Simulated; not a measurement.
# Au(111) / 5.25 Å vacuum / Au(111) under bias, part 2 of 2

How far does the current of Au(111) / 5.25 Å vacuum / Au(111) stay linear?

unnamed code; plane-wave DFT, PBE, PAW files; density and current solved under bias between two reservoirs (Landauer), atoms on ideal sites.

So far. Step 2 (The bias sweep): The biased cycles converged, and the potential of a lead differs from one period to the next by at most 51 meV, more than the few hundredths of an eV wanted.

**4. The same junction, with changed settings: output.current_voltage.temperature = 600.0**

The run is repeated with changed settings as a check of sensitivity.

This step: plane-wave DFT, PBE, PAW files; density and current solved under bias between two reservoirs (Landauer), atoms on ideal sites; changed: output.current_voltage.temperature = 600.0.

Contents of input.yaml:

```yaml
crystal:
  lattice:
    - [2.8837582304, 0.0, 0.0]
    - [-1.4418791152, 2.4974078859, 0.0]
    - [0.0, 0.0, 66.3415747065]
  atoms:
    - { symbol: Au, position: [0.0, 0.0, 0.1055145289] }
    - { symbol: Au, position: [0.3333333333, 0.6666666667, 0.1410062812] }
    - { symbol: Au, position: [0.6666666667, 0.3333333333, 0.1764980334] }
    - { symbol: Au, position: [0.0, 0.0, 0.2119897857] }
    - { symbol: Au, position: [0.3333333333, 0.6666666667, 0.247481538] }
    - { symbol: Au, position: [0.6666666667, 0.3333333333, 0.2829732903] }
    - { symbol: Au, position: [0.0, 0.0, 0.3184650426] }
    - { symbol: Au, position: [0.3333333333, 0.6666666667, 0.3539567948] }
    - { symbol: Au, position: [0.6666666667, 0.3333333333, 0.3894485471] }
    - { symbol: Au, position: [0.0, 0.0, 0.4249402994] }
    - { symbol: Au, position: [0.3333333333, 0.6666666667, 0.4604320517] }
    - { symbol: Au, position: [0.0, 0.0, 0.5395679483] }
    - { symbol: Au, position: [0.3333333333, 0.6666666667, 0.5750597006] }
    - { symbol: Au, position: [0.6666666667, 0.3333333333, 0.6105514529] }
    - { symbol: Au, position: [0.0, 0.0, 0.6460432052] }
    - { symbol: Au, position: [0.3333333333, 0.6666666667, 0.6815349574] }
    - { symbol: Au, position: [0.6666666667, 0.3333333333, 0.7170267097] }
    - { symbol: Au, position: [0.0, 0.0, 0.752518462] }
    - { symbol: Au, position: [0.3333333333, 0.6666666667, 0.7880102143] }
    - { symbol: Au, position: [0.6666666667, 0.3333333333, 0.8235019666] }
    - { symbol: Au, position: [0.0, 0.0, 0.8589937188] }
    - { symbol: Au, position: [0.3333333333, 0.6666666667, 0.8944854711] }
kpoints:
  mp_grid: { grid: [8, 8, 1] }
hamiltonian:
  xc: pbe
scf:
  occupations: { method: fermi_dirac, width: 0.1 }
  max_iter: 80
output:
  current_voltage:
    leads: [[4, 5], [15, 16]]
    bias: [0.3, 0.6, 1.0, 1.5, 2.0]
    kmesh: [18, 18]
    de: 0.036
    electrode_ends: [10, 11]
    temperature: 600.0
  write_potential: true
  write_density: true
  volumetric_format: npy
```

On the command line:

```sh
> dft run input.yaml --threads 4 --pin off --max-ram 15360MiB --backend cpu --events-out ev --progress --plain --runs-dir out
```

Numbers of over 12 decimals in the logs are rounded to 6 here.

Log:

```text
[...]
Crystal: 22 atoms, lattice volume = 477.787 Å³
Basis set: ecut = 420 eV, 9317 PW (Γ)
Bands: 251, of which v1, the nominal top of the filled ones, is band 209 counted from 1 (208 counted from 0)
Symmetry: 12 space group operations
[...]
k-points: 10 of 64
[...]
SCF iter   1: F=—  HF=-289283.340985 eV  |F-HF|=—  |Δ(HF+E_count)|=         —  Δρ=3.93e-3  dr2=5.61e0  ethr=1.77e-3  ⟨swp⟩=5.8  Hψ=9160  notcnv=0  defer=159
[...]
SCF iter   8: F=-289283.260501 eV  HF=-289283.260501 eV  |F-HF|=5.60e-8  |Δ(HF+E_count)|=   7.13e-8  Δρ=2.82e-6  dr2=7.83e-8  ethr=2.39e-11  ⟨swp⟩=15.2  Hψ=12586  notcnv=0
SCF 1 converged in 8 iterations: F = -289283.260501 eV  dr2 = 7.83e-8
[...]
bias +0 V, iteration  1: dr2 9.68e-2 eV, mean Fermi level 15.0954 eV
bias +0 V, iteration  2: dr2 3.51e-3 eV, mean Fermi level 15.0878 eV
bias +0 V, iteration  3: dr2 2.97e-4 eV, mean Fermi level 15.0932 eV
bias +0 V, iteration  4: dr2 1.50e-5 eV, mean Fermi level 15.0920 eV
bias +0 V, iteration  5: dr2 7.40e-7 eV, mean Fermi level 15.0924 eV
bias +0 V, iteration  6: dr2 9.11e-8 eV, mean Fermi level 15.0925 eV
bias +0.3 V, iteration  1: dr2 3.99e1 eV, mean Fermi level 15.1029 eV
bias +0.3 V, iteration  2: dr2 4.56e0 eV, mean Fermi level 15.0925 eV
bias +0.3 V, iteration  3: dr2 8.55e-2 eV, mean Fermi level 15.0931 eV
bias +0.3 V, iteration  4: dr2 4.21e-4 eV, mean Fermi level 15.0932 eV
bias +0.3 V, iteration  5: dr2 1.27e-5 eV, mean Fermi level 15.0928 eV
bias +0.3 V, iteration  6: dr2 1.81e-6 eV, mean Fermi level 15.0929 eV
bias +0.3 V, iteration  7: dr2 1.70e-7 eV, mean Fermi level 15.0929 eV
bias +0.3 V, iteration  8: dr2 1.03e-8 eV, mean Fermi level 15.0929 eV
bias +0.6 V, iteration  1: dr2 5.85e-4 eV, mean Fermi level 15.0927 eV
bias +0.6 V, iteration  2: dr2 4.56e-5 eV, mean Fermi level 15.0924 eV
bias +0.6 V, iteration  3: dr2 1.15e-5 eV, mean Fermi level 15.0922 eV
bias +0.6 V, iteration  4: dr2 8.15e-7 eV, mean Fermi level 15.0922 eV
bias +0.6 V, iteration  5: dr2 2.31e-8 eV, mean Fermi level 15.0921 eV
bias +1 V, iteration  1: dr2 1.02e-2 eV, mean Fermi level 15.0902 eV
bias +1 V, iteration  2: dr2 2.76e-4 eV, mean Fermi level 15.0898 eV
bias +1 V, iteration  3: dr2 3.78e-4 eV, mean Fermi level 15.0894 eV
bias +1 V, iteration  4: dr2 8.42e-6 eV, mean Fermi level 15.0894 eV
bias +1 V, iteration  5: dr2 1.23e-6 eV, mean Fermi level 15.0893 eV
bias +1 V, iteration  6: dr2 5.57e-8 eV, mean Fermi level 15.0893 eV
bias +1.5 V, iteration  1: dr2 4.16e-4 eV, mean Fermi level 15.0878 eV
bias +1.5 V, iteration  2: dr2 3.19e-4 eV, mean Fermi level 15.0876 eV
bias +1.5 V, iteration  3: dr2 6.93e-5 eV, mean Fermi level 15.0875 eV
bias +1.5 V, iteration  4: dr2 4.42e-6 eV, mean Fermi level 15.0875 eV
bias +1.5 V, iteration  5: dr2 4.59e-7 eV, mean Fermi level 15.0875 eV
bias +1.5 V, iteration  6: dr2 5.32e-7 eV, mean Fermi level 15.0875 eV
bias +1.5 V, iteration  7: dr2 4.31e-8 eV, mean Fermi level 15.0875 eV
bias +2 V, iteration  1: dr2 1.74e-2 eV, mean Fermi level 15.0879 eV
bias +2 V, iteration  2: dr2 9.21e-4 eV, mean Fermi level 15.0880 eV
bias +2 V, iteration  3: dr2 4.74e-4 eV, mean Fermi level 15.0880 eV
bias +2 V, iteration  4: dr2 5.70e-5 eV, mean Fermi level 15.0879 eV
bias +2 V, iteration  5: dr2 3.97e-5 eV, mean Fermi level 15.0879 eV
bias +2 V, iteration  6: dr2 1.99e-6 eV, mean Fermi level 15.0880 eV
bias +2 V, iteration  7: dr2 1.60e-6 eV, mean Fermi level 15.0880 eV
bias +2 V, iteration  8: dr2 1.46e-7 eV, mean Fermi level 15.0880 eV
bias +2 V, iteration  9: dr2 5.60e-8 eV, mean Fermi level 15.0880 eV
transmission: 137 of 1369 steps passed
transmission: 276 of 1369 steps passed
[...]
transmission: 1369 of 1369 steps passed
[...]
SCF converged after 8 iterations
Free energy (F): -289283.260501 eV
[...]
Internal energy: -289282.975435 eV  (E = F + TS)
E sigma→0 (E₀):  -289283.117968 eV
Entropy (-TS):   -0.285065 eV (-12.958 meV/atom)
Fermi energy:    15.082050 eV
[...]
--- Band table (eV; the first three rows and the last of 10) ---
  k-point 0: bands = [... 205 lower, 12.8770, 12.8770, 12.8770, 13.0240, 13.0240, 13.0240, 13.0240, 13.1004, ... 38 higher]
  k-point 1: bands = [... 205 lower, 12.8950, 12.8967, 12.8968, 13.0485, 13.0485, 13.1302, 13.1302, 13.3494, ... 38 higher]
  k-point 2: bands = [... 205 lower, 13.0807, 13.0962, 13.0963, 13.1917, 13.1918, 13.6988, 13.7271, 14.4238, ... 38 higher]
  k-point 9: bands = [... 205 lower, 17.2104, 17.4517, 17.4544, 17.5245, 17.5284, 17.8687, 17.8759, 17.9604, ... 38 higher]
--- Current–voltage curve ---
[...]
electrodes : end at 30.55 and 35.80 Å
  density    : 271 bands, filled at a thermal energy of 1.000e-1 eV; current at 600 K
[...]
At 0 V the conductance is 1.4726e-6 S, 2.0448e13 S/m².
```

Elapsed: 11 min, on 4 threads of Arm Neoverse V2, shared host; peak memory 3.7 GiB.

Numbers from this step:

```
conductance at 0 V                        : 2.04e13 S/m²
current at 0.3 V                          : 4.26e-7 A
current at 0.6 V                          : 7.80e-7 A
current at 2 V                            : 2.02e-6 A
I/V at the lowest positive bias, per cell : 0.01831 G₀
```

Cell area 7.202 Å². The current through one cell, I by bias:

```csv
bias (V),"current through one cell, I (μA)"
0.000,0
0.300,0.426
0.600,0.780
1.000,1.19
1.500,1.64
2.000,2.02
```

Curves for up to five of the biases; the window between the two Fermi levels is ±V/2. Transmission per spin, zone mean against energy, zero at the mean Fermi level; read off at these points:

```csv
energy (eV),0 V,0.3 V,0.6 V,1.5 V,2 V
-1.55,-,-,-,-,0.0129
-1.44,-,-,-,-,0.0121
-1.30,-,-,-,0.0119,0.0123
-1.19,-,-,-,0.0107,0.0129
-1.04,-,-,-,0.00976,0.0126
-0.94,-,-,-,0.00996,0.0114
-0.79,-,-,0.0121,0.0110,0.0109
-0.68,-,0.0131,0.0117,0.0116,0.0102
-0.54,0.0143,0.0131,0.0129,0.0123,0.0111
-0.43,0.0143,0.0140,0.0139,0.0118,0.0108
-0.32,0.0151,0.0151,0.0150,0.0124,0.0110
-0.18,0.0167,0.0166,0.0164,0.0122,0.0120
-0.07,0.0180,0.0179,0.0172,0.0128,0.0129
0.00,0.0190,0.0188,0.0161,0.0135,0.0134
0.07,0.0200,0.0195,0.0169,0.0142,0.0142
0.18,0.0215,0.0184,0.0180,0.0154,0.0152
0.22,0.0217,0.0189,0.0181,0.0158,0.0151
0.32,0.0207,0.0203,0.0170,0.0170,0.0129
0.43,0.0225,0.0184,0.0184,0.0182,0.0138
0.50,0.0231,0.0195,0.0195,0.0157,0.0145
0.54,0.0216,0.0200,0.0200,0.0147,0.0149
0.68,-,0.0225,0.0226,0.0163,0.0139
0.79,-,-,0.0250,0.0176,0.0150
0.94,-,-,-,0.0163,0.0167
1.04,-,-,-,0.0176,0.0184
1.19,-,-,-,0.0196,0.0179
1.30,-,-,-,0.0218,0.0184
1.44,-,-,-,-,0.0147
1.55,-,-,-,-,0.0156
```

The open channels of the leads at 0 V, zone mean by energy, zero at the Fermi level:

```csv
energy (eV),channels left,channels right
-0.540,0.713,0.713
-0.504,0.713,0.713
-0.468,0.713,0.713
-0.432,0.75,0.75
-0.396,0.731,0.731
-0.360,0.731,0.731
-0.324,0.731,0.731
-0.288,0.769,0.769
-0.252,0.806,0.806
-0.216,0.806,0.806
-0.180,0.806,0.806
-0.144,0.806,0.806
-0.108,0.806,0.806
-0.072,0.806,0.806
-0.036,0.806,0.806
0.000,0.806,0.806
0.036,0.806,0.806
0.072,0.806,0.806
0.108,0.806,0.806
0.144,0.806,0.806
0.180,0.806,0.806
0.216,0.806,0.806
0.252,0.806,0.806
0.288,0.806,0.806
0.324,0.806,0.806
0.360,0.806,0.806
0.396,0.806,0.806
0.432,0.806,0.806
0.468,0.806,0.806
0.504,0.806,0.806
0.540,0.806,0.806
```

Hartree potential energy less that at 0 V, planar mean against z:

```csv
z (Å),0.3 V (eV),0.6 V (eV),1 V (eV),1.5 V (eV),2 V (eV)
0,-0.00373,-0.00614,-0.0098,-0.0103,-0.00994
5,0.132,0.262,0.436,0.656,0.879
10,0.150,0.299,0.495,0.742,0.992
15,0.149,0.296,0.490,0.736,0.985
20,0.147,0.293,0.484,0.728,0.977
25,0.148,0.295,0.488,0.732,0.979
30,0.144,0.290,0.479,0.716,0.957
35,-0.140,-0.278,-0.446,-0.666,-0.909
40,-0.147,-0.294,-0.486,-0.730,-0.980
45,-0.148,-0.296,-0.493,-0.740,-0.988
50,-0.148,-0.298,-0.497,-0.747,-0.996
55,-0.149,-0.299,-0.500,-0.751,-1.000
60,-0.148,-0.297,-0.497,-0.746,-0.995
65,-0.0404,-0.0792,-0.131,-0.193,-0.253
```

The conductance at 0 V is unchanged within 0.05 %.

**5. Outcome**

| Property | Result |
| --- | --- |
| conductance at 0 V | 2.0e13 S/m² |
| current density at 0.3 V | 5.95e12 A/m² |
| current density at 0.6 V | 1.09e13 A/m² |
| current density at 1 V | 1.65e13 A/m² |
| current density at 1.5 V | 2.28e13 A/m² |
| current density at 2 V | 2.79e13 A/m² |
| voltage drop at 2 V | 1.96 V |

In words: The junction passes 2.8e13 A/m² at 2 V and has a conductance of 2.0e13 S/m² at 0 V. With 0.019 G0 per surface cell the junction is in the tunnelling regime. 98.2 % of the bias falls between the cuts in the two leads at 2 V, the rest at the reservoirs. I/V changes by a factor of 0.70 from 0.3 to 2 V: the curve is sublinear. It stays within a tenth of its first value up to 0.6 V. At such a bias the atoms are still frozen at their places and the functional is that of the ground state; both are approximations. The leads' potential fails to repeat by up to 51 meV, more than the few hundredths of an eV wanted. On every other k-point the current differs by up to 16 % (at 0.6 V), so the mesh isn't converged. Spin-orbit coupling is left out, which matters for Au.

[Logs are printed without paths, hosts, clocks, repeated set-up lines and the standing remarks that a program may print on its own settings, such as how far it seeks lower states.]

[Hosts, paths, dates, database ids (printed as entryN), source tags and the programs' standing remarks are cut or masked in the printed files.]
